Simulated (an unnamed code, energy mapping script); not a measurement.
## CrTe in the NiAs structure: J from the energies of magnetic orders

Aim: the exchange couplings of CrTe in the NiAs structure from the energies of a few collinear orders, and the ordering temperature that they give.

Main program and level: unnamed code; PBE with U = 3.5 eV on Cr d, ortho-atomic projectors; plane waves, U on orthogonalised atomic orbitals unless named otherwise, collinear spin, no spin–orbit coupling.

## 1. Set-up

Symmetry: P6_3/mmc, No. 194, hexagonal system. Conventional cell: a = 4.211 Å, b = 4.211 Å, c = 6.458 Å, α = 90.00°, β = 90.00°, γ = 120.00°. Cr has 6 Te at 2.92 Å and 2 Cr at 3.23 Å nearest. Te has 6 Cr at 2.92 Å nearest. NiAs prototype, lattice guessed from radii. Farther neighbours and most contacts between anions are not listed.

This cell was built for the study (NiAs prototype, lattice guessed from radii), not taken from an experiment; the compound need not form in this structure.

The cell was relaxed beforehand in the unnamed code under PBE with U = 2.8 eV on Cr d, ortho-atomic projectors, from parallel moments.

The U corrects the self-interaction that lets semilocal functionals spread d and f electrons too far. Its value here is typed, not computed.

## 2. A first run with parallel moments

One run in the crystal's own cell, under PBE with U = 3.32 eV on Cr d, ortho-atomic projectors, shows which elements keep a moment. Transition or f elements with 0.3 μB or more enter the spin model; moments induced on other atoms do not.

input.yaml reads:

```yaml
crystal:
  lattice:
    - [4.210589766, 2.9552e-05, 0.0]
    - [-2.105320476, 3.646462927, 0.0]
    - [0.0, 0.0, 6.457606841]
  atoms:
    - { symbol: Cr, position: [0.0, 0.0, 0.0], spin: 3.0 }
    - { symbol: Cr, position: [0.0, 0.0, 0.5], spin: 3.0 }
    - { symbol: Te, position: [0.333333333, 0.666666667, 0.25] }
    - { symbol: Te, position: [0.666666667, 0.333333333, 0.75] }
magnetization:
  spin_polarized: true
kpoints:
  mp_grid: { grid: [7, 7, 4] }
hamiltonian:
  xc: pbe
  hubbard:
    sites: [{ species: Cr, l: d, u_eff: 3.32 }]
    projectors: ortho-atomic
scf:
  occupations: { method: fermi_dirac, width: 0.05 }
output:
  eigenvalues: true
```

The run is started by

```
dft run input.yaml --threads 4 --pin off --max-ram 8192MiB --backend cpu --events-out ev --progress --plain --runs-dir out
```

Numbers of over 12 decimals in the logs are rounded to 6 here.

The program printed:

```text
Engine: dft, aarch64-unknown-linux-gnu
Pseudopotentials: kind: paw
Pseudopotential: Cr, paw, valence charge 14, recommended cutoff 420 eV (normal), Cr.paw
Pseudopotential: Te, paw, valence charge 16, recommended cutoff 420 eV (normal), Te.paw
Functional definition: PBE
  parameter kappa = 0.804
  parameter beta = 0.066725
  exchange = pbe_x(kappa = kappa, mu = beta*pi^2/3)
  correlation = pbe_c(beta = beta)
Crystal: 4 atoms, lattice volume = 99.149 Å³
Basis set: ecut = 420 eV, 1923 PW (Γ)
Bands: 40, of which v1, the nominal top of the filled ones, is band 30 counted from 1 (29 counted from 0)
Symmetry: 24 space group operations
Space group: P63/mmc (ITA 194), of the structure as read, at distance tolerance 4.6e-5 Å
Magnetic group: BNS 194.263 (UNI 1493), of the structure as read, at distance tolerance 4.6e-5 Å
k-points: 24 of 196
Non-local potential: Cr, projectors of the file, l = 0: 3, l = 1: 2, l = 2: 3, l = 3: 1
Non-local potential: Te, projectors of the file, l = 0: 2, l = 1: 2, l = 2: 2, l = 3: 2
PAW form: soft (Blöchl's): semilocal exchange-correlation on the pseudo side does not see the compensation charge
PAW one-centre angular grid: Cr, 590 points (default); XC on 64 Gauss nodes
PAW one-centre angular grid: Te, 590 points (default); XC on 64 Gauss nodes
Initial density: superposition of atomic densities (chi_scale 0.1, normalization cell)
Starting moments: Σ|m| = 6 μB on 2 of 4 sites
Initial wavefunctions: pseudopotential atomic-orbital guess
Functional: x = pbe(κ = 0.804, μ = 0.219515), c = pbe(β = 0.066725)
SCF iter   1: F=—  HF=-20712.038449 eV  |F-HF|=—  |Δ(HF+E_count)|=         —  Δρ=4.88e-2 (↑2.41e-2 ↓4.88e-2)  dr2=4.65e0  dr2_m=5.60e-1  M=8.000 μB ∫|m|=8.315 μB  β_m=1.00  ethr=3.10e-3  ⟨swp⟩=6.5  Hψ=7397  notcnv=0  defer=2
preconditioner: auto → Kerker (q_TF=auto, 2.509 Å⁻¹)  [metal: Δε(μ)=0.019 eV  Ē_g=7.697 eV  σ=0.050 eV  W_gap=0.09  n_scr=22 (ndim 8)  ℏωp=18.3 eV  f_vac=0.000  D(μ)=2.38/eV (n_scr^D=22)]
spin=Collinear: Kerker preconditioning applied to the charge; magnetization (m = ρ↑ − ρ↓) channel mixes plain (no charge-response kernel on spin).
SCF iter   2: F=—  HF=-20712.468496 eV  |F-HF|=—  |Δ(HF+E_count)|=   4.30e-1  Δρ=2.16e-2 (↑8.28e-3 ↓2.16e-2)  dr2=7.87e-1  dr2_m=1.26e-1  M=8.000 μB ∫|m|=8.954 μB  β_m=1.00  ethr=3.10e-3  ⟨swp⟩=2.8  Hψ=3572  notcnv=0  defer=82
SCF iter   3: F=—  HF=-20712.615626 eV  |F-HF|=—  |Δ(HF+E_count)|=   1.47e-1  Δρ=1.03e-2 (↑1.03e-2 ↓8.00e-3)  dr2=1.02e-1  dr2_m=4.20e-2  M=8.000 μB ∫|m|=9.256 μB  β_m=1.00  ethr=1.31e-3  ⟨swp⟩=2.0  Hψ=2557  notcnv=0  defer=84
[...]
SCF iter  12: F=—  HF=-20713.131584 eV  |F-HF|=—  |Δ(HF+E_count)|=   1.81e-3  Δρ=2.42e-4 (↑2.42e-4 ↓5.81e-5)  dr2=4.37e-5  dr2_m=1.98e-5  M=8.000 μB ∫|m|=9.490 μB  β_m=0.65  ethr=3.07e-8  ⟨swp⟩=2.0  Hψ=3260  notcnv=0  defer=86
SCF iter  13: F=—  HF=-20713.133425 eV  |F-HF|=—  |Δ(HF+E_count)|=   1.84e-3  Δρ=1.16e-4 (↑1.16e-4 ↓7.67e-5)  dr2=1.61e-5  dr2_m=1.09e-6  M=8.000 μB ∫|m|=9.498 μB  β_m=0.59  ethr=3.07e-8  ⟨swp⟩=2.5  Hψ=3358  notcnv=0  defer=86
SCF iter  14: F=—  HF=-20713.133424 eV  |F-HF|=—  |Δ(HF+E_count)|=   1.08e-6  Δρ=5.58e-5 (↑5.58e-5 ↓3.50e-5)  dr2=3.05e-6  dr2_m=1.51e-6  M=8.000 μB ∫|m|=9.499 μB  β_m=0.71  ethr=2.68e-8  ⟨swp⟩=2.0  Hψ=3126  notcnv=0  defer=86
SCF iter  15: F=—  HF=-20713.133425 eV  |F-HF|=—  |Δ(HF+E_count)|=   1.01e-6  Δρ=1.33e-5 (↑9.04e-6 ↓1.33e-5)  dr2=1.79e-7  dr2_m=4.66e-8  M=8.000 μB ∫|m|=9.500 μB  β_m=0.85  ethr=5.08e-9  ⟨swp⟩=2.0  Hψ=2295  notcnv=0  defer=86
SCF iter  16: F=-20713.133425 eV  HF=-20713.133425 eV  |F-HF|=9.19e-9  |Δ(HF+E_count)|=   2.18e-7  Δρ=3.99e-6 (↑3.63e-6 ↓3.99e-6)  dr2=3.33e-8  dr2_m=2.11e-9  M=8.000 μB ∫|m|=9.500 μB  ethr=1.67e-10  ⟨swp⟩=7.2  Hψ=5766  notcnv=0
SCF 1 converged in 16 iterations: F = -20713.133425 eV  dr2 = 3.33e-8
[...]
SCF converged after 16 iterations
Magnetization: 8.0004 μB (34.0002 up, 25.9998 down)
Absolute magnetization: 9.5071 μB (∫|ρ↑−ρ↓|, with the PAW one-centre terms)
Spin contamination: 0.5944 ħ² per cell (⟨S²⟩ above its minimum at these occupations)
Per-site moments (μB) at R_I (Å): [(4.026237, 1.203764), (4.026237, 1.203764), (-0.298656, 1.203764), (-0.298656, 1.203764)]
Free energy (F): -20713.133425 eV
Harris-Foulkes:  -20713.133425 eV  (|F-HF|=9.19e-9)
Internal energy: -20713.122080 eV  (E = F + TS)
E sigma→0 (E₀):  -20713.127752 eV
Entropy (-TS):   -0.011346 eV (-2.836 meV/atom)
Fermi energy:    10.422676 eV
--- Per-component energies (eV) ---
  E_band       = -989.013225
  E_kinetic    = 1046.412051
  E_local      = -5798.521642  (includes V_loc(G=0)·N_el)
  E_nonlocal   = -445.604066
  E_hartree    = 3019.824089
  E_xc         = -523.519185
  E_vxc        = -558.559779  (∫ρ·V_xc dr)
  E_hubbard    = 1.906759  (on-site DFT+U / exact-exchange correction)
  E_vhub       = -12.507822  (the Hubbard potential's part of the band-sum identity)
  E_paw        = -11729.096753  (= ΣΔE_a)
  E_vpaw       = -1259.883271  (= ΣTr[D̂ρ^β])
  E_aug_tail   = 0.000378  (compensation charges beyond the density's cutoff)
  E_ewald      = -6284.523709
  E_smearing   = -0.011346  (= −TS)
  E_closure    = 0.000000  (closes the sum)
  Σ components = -20713.133425   (vs F -20713.133425, Δ=0.00e0)
--- Band table (eV; the first three rows and the last of 48) ---
  k-point 0 ↑: bands = [... 26 lower, 7.7982, 7.7982, 8.5950, 8.5950, 9.3429, 9.8410, 9.8410, 10.5476, ... 6 higher]
  k-point 1 ↑: bands = [... 26 lower, 7.6100, 7.6100, 8.2077, 8.2077, 9.0118, 9.4312, 10.4085, 10.4085, ... 6 higher]
  k-point 2 ↑: bands = [... 26 lower, 7.8113, 7.8113, 7.8113, 7.8113, 8.6210, 8.6210, 11.2537, 11.2537, ... 6 higher]
  k-point 23 ↓: bands = [... 26 lower, 13.6515, 13.6515, 14.1730, 14.1730, 14.6452, 14.6452, 14.7881, 14.7881, ... 6 higher]
Occupation matrices written to <dir>
```

Wall time 5.9 s (4 threads of Arm Neoverse V1, shared host); peak memory 0.52 GiB; 19 s of CPU time.

In the SCF lines HF is the Harris–Foulkes energy and dr2 the Hartree energy of the density residual, in eV; the loop may stop once dr2 is under the threshold and the program's other checks hold. Hψ counts applications of the Hamiltonian.

Spin moment in the sphere by atom:

| atom | spin moment in the sphere (μB) |
| --- | --- |
| Cr1 | 4.03 |
| Cr2 | 4.03 |
| Te3 | -0.30 |
| Te4 | -0.30 |

The run ends ferromagnetic; Cr carries the moments.

## 3. Seed run in the crystal's own cell

A corrected shell can settle in several orbital fillings. One parallel run, with an occupation width a fifth wider than the orders use, therefore is to supply the occupation matrices. All orders start from them.

input.yaml, as its differences from that of step 2:

```diff
@@ -17,6 +17,6 @@
   hubbard:
-    sites: [{ species: Cr, l: d, u_eff: 3.32 }]
+    sites: [{ species: Cr, l: d, u_eff: 3.5 }]
     projectors: ortho-atomic
 scf:
-  occupations: { method: fermi_dirac, width: 0.05 }
+  occupations: { method: fermi_dirac, width: 0.06 }
 output:
```

The program printed:

```text
[...]
Crystal: 4 atoms, lattice volume = 99.149 Å³
Basis set: ecut = 420 eV, 1923 PW (Γ)
Bands: 40, of which v1, the nominal top of the filled ones, is band 30 counted from 1 (29 counted from 0)
Symmetry: 24 space group operations
[...]
k-points: 24 of 196
[...]
Starting moments: Σ|m| = 6 μB on 2 of 4 sites
[...]
SCF iter   1: F=—  HF=-20711.867288 eV  |F-HF|=—  |Δ(HF+E_count)|=         —  Δρ=4.89e-2 (↑2.37e-2 ↓4.89e-2)  dr2=4.57e0  dr2_m=5.74e-1  M=8.000 μB ∫|m|=8.338 μB  β_m=1.00  ethr=3.10e-3  ⟨swp⟩=6.6  Hψ=7395  notcnv=0
[...]
SCF iter  16: F=-20713.033537 eV  HF=-20713.033537 eV  |F-HF|=8.33e-9  |Δ(HF+E_count)|=   2.35e-7  Δρ=4.18e-6 (↑3.86e-6 ↓4.18e-6)  dr2=3.57e-8  dr2_m=2.36e-9  M=8.001 μB ∫|m|=9.542 μB  ethr=1.67e-10  ⟨swp⟩=6.8  Hψ=5874  notcnv=0
SCF 1 converged in 16 iterations: F = -20713.033537 eV  dr2 = 3.57e-8
[...]
SCF converged after 16 iterations
Magnetization: 8.0008 μB (34.0004 up, 25.9996 down)
Absolute magnetization: 9.5488 μB (∫|ρ↑−ρ↓|, with the PAW one-centre terms)
[...]
Per-site moments (μB) at R_I (Å): [(4.036744, 1.203764), (4.036744, 1.203764), (-0.306483, 1.203764), (-0.306483, 1.203764)]
Free energy (F): -20713.033537 eV
[...]
Internal energy: -20713.016909 eV  (E = F + TS)
E sigma→0 (E₀):  -20713.025223 eV
Entropy (-TS):   -0.016627 eV (-4.157 meV/atom)
Fermi energy:    10.403395 eV
[...]
--- Band table (eV; the first three rows and the last of 48) ---
  k-point 0 ↑: bands = [... 26 lower, 7.7261, 7.7261, 8.5323, 8.5323, 9.2888, 9.8438, 9.8438, 10.5506, ... 6 higher]
  k-point 1 ↑: bands = [... 26 lower, 7.5461, 7.5461, 8.1480, 8.1480, 8.9616, 9.4312, 10.4001, 10.4001, ... 6 higher]
  k-point 2 ↑: bands = [... 26 lower, 7.7422, 7.7422, 7.7422, 7.7422, 8.5910, 8.5910, 11.2405, 11.2405, ... 6 higher]
  k-point 23 ↓: bands = [... 26 lower, 13.7174, 13.7174, 14.2598, 14.2598, 14.7449, 14.7449, 14.8737, 14.8737, ... 6 higher]
Occupation matrices written to <dir>
```

The job ended after 5.7 s (4 threads; peak memory 0.52 GiB).

Read from the output:

| Property | Result |
| --- | --- |
| final state | ferromagnetic |
| electrons in the corrected shells | 4.917, 4.917 e |
| largest moment | 4.037 μB |

## 4. Parallel start in cell A (4 atoms)

The parallel order is the zero of energy for this cell and mesh.

input.yaml, the sections that differ from step 3:

```yaml
hamiltonian:
  xc: pbe
  hubbard:
    sites:
      - { species: Cr, l: d, u_eff: 3.5 }
      - { site: 0, l: d, u_eff: 3.5, starting_ns: [{ spin: up, occupation_matrix: cr1_major }, { spin: down, occupation_matrix: cr1_minor }] }
      - { site: 1, l: d, u_eff: 3.5, starting_ns: [{ spin: up, occupation_matrix: cr2_major }, { spin: down, occupation_matrix: cr2_minor }] }
    projectors: ortho-atomic
    occupation_matrices:
      cr1_major:
        matrix:
          - [0.98, 0.0, 0.0, 0.0, 0.0]
          - [0.0, 0.894, 0.0, 0.0, -0.067]
          - [0.0, 0.0, 0.894, -0.067, 0.0]
          - [0.0, 0.0, -0.067, 0.936, 0.0]
          - [0.0, -0.067, 0.0, 0.0, 0.936]
      cr1_minor:
        matrix:
          - [0.03, 0.0, 0.0, 0.0, 0.0]
          - [0.0, 0.073, 0.0, 0.0, 0.036]
          - [0.0, 0.0, 0.073, 0.036, 0.0]
          - [0.0, 0.0, 0.036, 0.05, 0.0]
          - [0.0, 0.036, 0.0, 0.0, 0.05]
      cr2_major:
        matrix:
          - [0.98, 0.0, 0.0, 0.0, 0.0]
          - [0.0, 0.894, 0.0, 0.0, 0.067]
          - [0.0, 0.0, 0.894, 0.067, 0.0]
          - [0.0, 0.0, 0.067, 0.936, 0.0]
          - [0.0, 0.067, 0.0, 0.0, 0.936]
      cr2_minor:
        matrix:
          - [0.03, 0.0, 0.0, 0.0, 0.0]
          - [0.0, 0.073, 0.0, 0.0, -0.036]
          - [0.0, 0.0, 0.073, -0.036, 0.0]
          - [0.0, 0.0, -0.036, 0.05, 0.0]
          - [0.0, -0.036, 0.0, 0.0, 0.05]
scf:
  occupations: { method: fermi_dirac, width: 0.05 }
output:
  eigenvalues: true
  write_density: true
  write_potential: true
  elf: true
  volumetric_format: npy
# crystal, magnetization, kpoints: as in step 3
```

The program printed:

```text
Warning: crystal.symmetry: narrowed to the stabiliser of the occupation matrices — unitary ops 24 → 12; lowered by the specified shells (site 0, l: d), (site 1, l: d); largest admitted image defect 1.7e-15, smallest excluded 2.8e-6 — at a rounding scale rather than a splitting's, so precision (not physics) most likely lowered the group: (i) a fixed point transcribed at too few decimals — re-emit the block at full precision (to 7 decimals or more, rounded to nearest) from a symmetrised source (a converged report's `n_mat` / `n_mat_spinor`) (of a frozen-density pass: in the run whose state it reads); [rest of the remark cut]
[...]
Crystal: 4 atoms, lattice volume = 99.149 Å³
Basis set: ecut = 420 eV, 1923 PW (Γ)
Bands: 40, of which v1, the nominal top of the filled ones, is band 30 counted from 1 (29 counted from 0)
Symmetry: 12 space group operations
k-points: 27 of 196
[...]
Starting moments: Σ|m| = 6 μB on 2 of 4 sites
[...]
SCF iter   1: F=—  HF=-20712.459517 eV  |F-HF|=—  |Δ(HF+E_count)|=         —  Δρ=5.02e-2 (↑2.22e-2 ↓5.02e-2)  dr2=4.11e0  dr2_m=6.76e-1  M=8.000 μB ∫|m|=8.474 μB  β_m=1.00  ethr=3.10e-3  ⟨swp⟩=6.4  Hψ=8291  notcnv=0  defer=2
[...]
SCF iter  12: F=-20713.031032 eV  HF=-20713.031033 eV  |F-HF|=5.51e-8  |Δ(HF+E_count)|=   4.36e-7  Δρ=1.01e-5 (↑1.01e-5 ↓2.09e-6)  dr2=8.88e-8  dr2_m=2.35e-8  M=8.000 μB ∫|m|=9.543 μB  ethr=1.67e-10  ⟨swp⟩=6.1  Hψ=7279  notcnv=0
SCF 1 converged in 12 iterations: F = -20713.031032 eV  dr2 = 8.88e-8
[...]
SCF converged after 12 iterations
Magnetization: 8.0005 μB (34.0002 up, 25.9998 down)
Absolute magnetization: 9.5496 μB (∫|ρ↑−ρ↓|, with the PAW one-centre terms)
[...]
Per-site moments (μB) at R_I (Å): [(4.036831, 1.203764), (4.036831, 1.203764), (-0.306750, 1.203764), (-0.306750, 1.203764)]
Free energy (F): -20713.031032 eV
[...]
Internal energy: -20713.019865 eV  (E = F + TS)
E sigma→0 (E₀):  -20713.025449 eV
Entropy (-TS):   -0.011168 eV (-2.792 meV/atom)
Fermi energy:    10.402961 eV
[...]
--- Specified on-site occupations, and those of the state reported ---
  electrons in the specified blocks: 9.8320 specified, 9.8335 found
  site 0 (l=d) ↑: largest change of an orbital's occupation 0.0007; electrons 4.6400 specified, 4.6413 found; spectral distance 0.0010
[...]
site 0 (l=d) ↓: largest change of an orbital's occupation 0.0007; electrons 0.2760 specified, 0.2755 found; spectral distance 0.0011
[...]
--- Band table (eV; the first three rows and the last of 54) ---
  k-point 0 ↑: bands = [... 26 lower, 7.7265, 7.7265, 8.5321, 8.5321, 9.2895, 9.8438, 9.8438, 10.5508, ... 6 higher]
  k-point 1 ↑: bands = [... 26 lower, 7.5464, 7.5464, 8.1480, 8.1480, 8.9622, 9.4314, 10.4001, 10.4001, ... 6 higher]
  k-point 2 ↑: bands = [... 26 lower, 7.7423, 7.7423, 7.7423, 7.7423, 8.5913, 8.5913, 11.2406, 11.2406, ... 6 higher]
  k-point 26 ↓: bands = [... 26 lower, 13.7178, 13.7178, 14.2602, 14.2602, 14.7456, 14.7456, 14.8743, 14.8743, ... 6 higher]
Occupation matrices written to <dir>
```

The job ended after 5 s (4 threads; peak memory 0.53 GiB).

Spin moment in the sphere by atom:

| atom | spin moment in the sphere (μB) |
| --- | --- |
| Cr1 | 4.04 |
| Cr2 | 4.04 |
| Te3 | -0.31 |
| Te4 | -0.31 |

The run ends ferromagnetic.

Spin density in the ac plane at fractional y = 0.000, with atoms of Cr within 0.2 Å of it.

Values in e/Å³, 21 rows by 14 columns, each cell a mean:
```
3.9 2.3 0.7 0.2 0.1 0.0 0.0 0.0 0.0 0.0 0.1 0.3 1.2 2.9
1.5 0.9 0.3 0.1 0.0 0.0 0.0 0.0 0.0 0.0 0.1 0.2 0.5 1.2
0.4 0.3 0.1 0.1 0.0 0.0 0.0 0.0 0.0 0.0 0.0 0.1 0.2 0.3
0.1 0.1 0.1 0.0 0.0 0.0 0.0 0.0 0.0 0.0 0.0 0.0 0.1 0.1
0.1 0.0 0.0 0.0 0.0 0.0 0.0 0.0 0.0 0.0 0.0 0.0 0.0 0.1
0.1 0.1 0.0 0.0 0.0 0.0 0.0 0.0 0.0 0.0 0.0 0.0 0.0 0.1
0.1 0.1 0.1 0.0 0.0 0.0 0.0 0.0 0.0 0.0 0.0 0.0 0.1 0.1
0.5 0.3 0.2 0.1 0.0 0.0 0.0 0.0 0.0 0.0 0.0 0.1 0.2 0.4
1.7 1.0 0.4 0.1 0.0 0.0 0.0 0.0 0.0 0.0 0.1 0.2 0.6 1.3
4.4 2.6 0.8 0.2 0.1 0.0 0.0 0.0 0.0 0.0 0.1 0.3 1.3 3.3
5.1 2.9 0.9 0.2 0.1 0.0 0.0 0.0 0.0 0.0 0.1 0.4 1.5 3.7
2.6 1.6 0.5 0.2 0.1 0.0 0.0 0.0 0.0 0.0 0.1 0.2 0.8 2.0
0.7 0.5 0.2 0.1 0.0 0.0 0.0 0.0 0.0 0.0 0.0 0.1 0.3 0.6
0.2 0.2 0.1 0.0 0.0 0.0 0.0 0.0 0.0 0.0 0.0 0.1 0.1 0.2
0.1 0.1 0.0 0.0 0.0 0.0 0.0 0.0 0.0 0.0 0.0 0.0 0.0 0.1
0.1 0.0 0.0 0.0 0.0 0.0 0.0 0.0 0.0 0.0 0.0 0.0 0.0 0.0
0.1 0.1 0.0 0.0 0.0 0.0 0.0 0.0 0.0 0.0 0.0 0.0 0.1 0.1
0.2 0.2 0.1 0.0 0.0 0.0 0.0 0.0 0.0 0.0 0.0 0.1 0.1 0.2
0.9 0.6 0.2 0.1 0.0 0.0 0.0 0.0 0.0 0.0 0.1 0.1 0.3 0.7
3.0 1.8 0.6 0.2 0.1 0.0 0.0 0.0 0.0 0.0 0.1 0.3 1.0 2.3
5.3 3.0 0.9 0.2 0.1 0.0 0.0 0.0 0.0 0.0 0.1 0.4 1.5 3.9
```
Columns run along a (4.2 Å), rows up along c (6.5 Å). Atoms in or near the plane, at fractional coordinates: Cr at (0.00, 0.00), Cr at (0.00, 0.50).

ELF in the ac plane at fractional y = 0.000, with atoms of Cr within 0.2 Å of it. It is the smooth field of the valence electrons, not physical close to the nuclei.

Ten even steps from '0' (0.14) to '9' (0.93), each cell a mean:
```
98400000000168
65101223220036
21003455542001
00024555553100
00135555554210
00135555554210
00024555553100
21002445431002
75201222210036
98400000000169
98510000000269
87300111110147
42002344431013
00013555543000
00135555554200
00135555554210
00124555554200
00013555542000
53001334321014
87300111110158
98510000000279
```
Columns run along a (4.2 Å), rows up along c (6.5 Å). Atoms in or near the plane, at fractional coordinates: Cr at (0.00, 0.00), Cr at (0.00, 0.50).

[end of part 1 of 2]

[Logs and program files are shortened in this print: banners, set-up blocks, solver, clock and traceback lines can be left out without a mark of their own.]

[Logs are printed without paths, hosts, clocks, repeated set-up lines and the standing remarks that a program may print on its own settings, such as how far it seeks lower states.]

[Hosts, paths, dates, database ids (printed as entryN), source tags and the programs' standing remarks are cut or masked in the printed files.]

[Where a cell is said to come from a database of computed structures, the database is the Materials Project.]
